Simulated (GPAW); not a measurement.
Two runs on SnS (honeycomb monolayer).

The cell holds 2 atoms: 1 Sn and 1 S. Its edges and angles: a = 3.616 Å, b = 3.616 Å, c = 11.400 Å, α = 90.0°, β = 90.0°, γ = 120.0°. Vacuum lies along c.

```
Sn S
1.0
     3.61556    0.00000    0.00000
    -1.80778    3.13116    0.00000
     0.00000    0.00000   11.40000
Sn S
1 1
Direct
  0.33333 0.66667 0.43529
  0.66667 0.33333 0.56473
```

The structure was relaxed with LDA. The runs that relaxed it are not among those shown.

The first (GPAW, one-shot HSE06 on LDA, PAW, 9×9×1 mesh, static) moved the gap on the mesh from 2.32 eV to 3.11 eV.

**Question.** What gap does the second give (GPAW, one-shot PBE0 on LDA, PAW, 9×9×1 mesh, static)?

3.80 eV, that is +0.69 eV from the first. A hybrid holds a fixed share of exchange, and no screening is computed.

Measured cost of this study's runs, whether or not they are used above (GPAW, SnS, 2 atoms, cutoff 450 eV), all on 4 MPI ranks of Arm Neoverse V1, shared host:

| run | level | k-mesh | wall time |
| --- | --- | --- | --- |
| SCF | LDA | 12×12×1 | 7.1 s |
| hybrid levels | HSE06 on LDA | 9×9×1 | 5 s |
| hybrid levels | PBE0 on LDA | 9×9×1 | 7 s |

Each time is that of one step. Some steps read the files of earlier runs, which need not all be listed here.

[Paths, hosts, dates, memory and timing lines, banners, echoed tables and standing remarks are left out of the program output.]

[Logs are printed without paths, hosts, clocks, repeated set-up lines and the standing remarks that a program may print on its own settings, such as how far it seeks lower states.]

[Runs of the session that timed out or met a known fault of the program may be left out.]

[Hosts, paths, dates, database ids (printed as entryN), source tags and the programs' standing remarks are cut or masked in the printed files.]
